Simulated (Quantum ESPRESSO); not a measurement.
# Calculated records

```xyz
24
Lattice="10.234 0.000 0.000 0.000 5.175 0.000 -0.848 0.000 5.224" Properties=species:S:1:pos:R:3 pbc="T T T" subject="Collinear magnetic orders of Hf3CoO8 (HfO224 Co2 d3p90) with Quantum ESPRESSO" method="PBE; plane waves with GBRV 1.5 PBE potentials, no spin-orbit coupling (and 1 further level or step)" program="Quantum ESPRESSO 7.5" settings_of_one_run="GBRV 1.5 PBE, cutoff 544.23 eV, 3×5×5 k-mesh, 131 bands, fermi-dirac occupations, smearing width 0.05 eV, collinear spin, SCF threshold 4.80e-8, mesh matched on, starting moments on Co, summing to 6 μB" cost="2 runs, 51 min in all on 4 MPI ranks of Intel Xeon at 2.70GHz, shared host (the runs of this entry)" notes="The structure was built from a prototype and need not be the compound’s stable phase. The run is spin-polarised, with a total moment of 8.79 μB a cell (absolute 8.93). No Hubbard term acts here. In such compounds local and semilocal functionals without one often delocalise the d electrons, and can shrink or lose moments and miss the size, sign and order of the couplings. The smearing term is large for its width, so states at the Fermi level are partly filled: at this level the cell is a metal or has a gap of a few widths at most." lowest_state_found="antiferromagnetic (from antiferro +-)" largest_site_moment="2.86 μB" next_state_with_moments="ferromagnetic, 53.6 meV a seeded atom higher"
Co    1.233    0.205    1.087
Hf    3.460    2.793    1.525
Hf    3.036    4.970    4.137
Hf    0.809    2.382    3.698
O     0.084    1.717    1.811
O     4.609    4.305    0.801
O     4.185    3.458    3.413
O    -0.340    0.870    4.422
O     1.890    3.924    2.507
O     2.803    1.336    0.104
O     2.379    1.251    2.716
O     1.466    3.839    5.119
Hf    6.350    0.205    1.087
Co    8.577    2.793    1.525
Hf    8.153    4.970    4.137
Hf    5.926    2.382    3.698
O     5.201    1.717    1.811
O     9.726    4.305    0.801
O     9.302    3.458    3.413
O     4.777    0.870    4.422
O     7.007    3.924    2.507
O     7.920    1.336    0.104
O     7.496    1.251    2.716
O     6.583    3.839    5.119
```

```xyz
32
Lattice="10.862 0.000 0.000 0.000 10.862 0.000 0.000 0.000 5.431" Properties=species:S:1:pos:R:3 pbc="T T T" subject="Magnetic state of MnSi15 (Si32 Mn2 d3p84) from several starts" method="PBE; plane waves with GBRV 1.5 PBE potentials, no spin-orbit coupling (and 1 further level or step)" program="Quantum ESPRESSO 7.5" settings_of_one_run="GBRV 1.5 PBE, potential files Si: si_pbe_v1.uspp.F.UPF, Mn: mn_pbe_v1.5.uspp.F.UPF, cutoff 544.23 eV, 3×3×5 k-mesh, 107 bands, fermi-dirac occupations, smearing width 0.05 eV, collinear spin, SCF threshold 6.40e-8, mesh matched on, starting moments on Mn, summing to 9 μB" cost="2 runs, 35 min in all on 4 MPI ranks of Intel Xeon at 2.70GHz, shared host (the runs of this entry)" notes="The structure was built from a prototype and need not be the compound’s stable phase. The run is spin-polarised, with a total moment of 5.99 μB a cell (absolute 7.55)." lowest_state_found="ferromagnetic (from ferro ++)" largest_site_moment="2.83 μB" next_state_with_moments="antiferromagnetic, 171 meV a seeded atom higher"
Mn    0.000    0.000    0.000
Si    1.358    1.358    1.358
Mn    0.000    2.716    2.716
Si    1.358    4.073    4.073
Si    2.716    0.000    2.716
Si    4.073    1.358    4.073
Si    2.716    2.716    0.000
Si    4.073    4.073    1.358
Si    0.000    5.431    0.000
Si    1.358    6.789    1.358
Si    0.000    8.146    2.716
Si    1.358    9.504    4.073
Si    2.716    5.431    2.716
Si    4.073    6.789    4.073
Si    2.716    8.146    0.000
Si    4.073    9.504    1.358
Si    5.431    0.000    0.000
Si    6.789    1.358    1.358
Si    5.431    2.716    2.716
Si    6.789    4.073    4.073
Si    8.146    0.000    2.716
Si    9.504    1.358    4.073
Si    8.146    2.716    0.000
Si    9.504    4.073    1.358
Si    5.431    5.431    0.000
Si    6.789    6.789    1.358
Si    5.431    8.146    2.716
Si    6.789    9.504    4.073
Si    8.146    5.431    2.716
Si    9.504    6.789    4.073
Si    8.146    8.146    0.000
Si    9.504    9.504    1.358
```

[Logs and program files are shortened in this print: banners, set-up blocks, solver, clock and traceback lines can be left out without a mark of their own.]

[Logs are printed without paths, hosts, clocks, repeated set-up lines and the standing remarks that a program may print on its own settings, such as how far it seeks lower states.]

[Hosts, paths, dates, database ids (printed as entryN), source tags and the programs' standing remarks are cut or masked in the printed files.]

[Where a cell is said to come from a database of computed structures, the database is the Materials Project.]
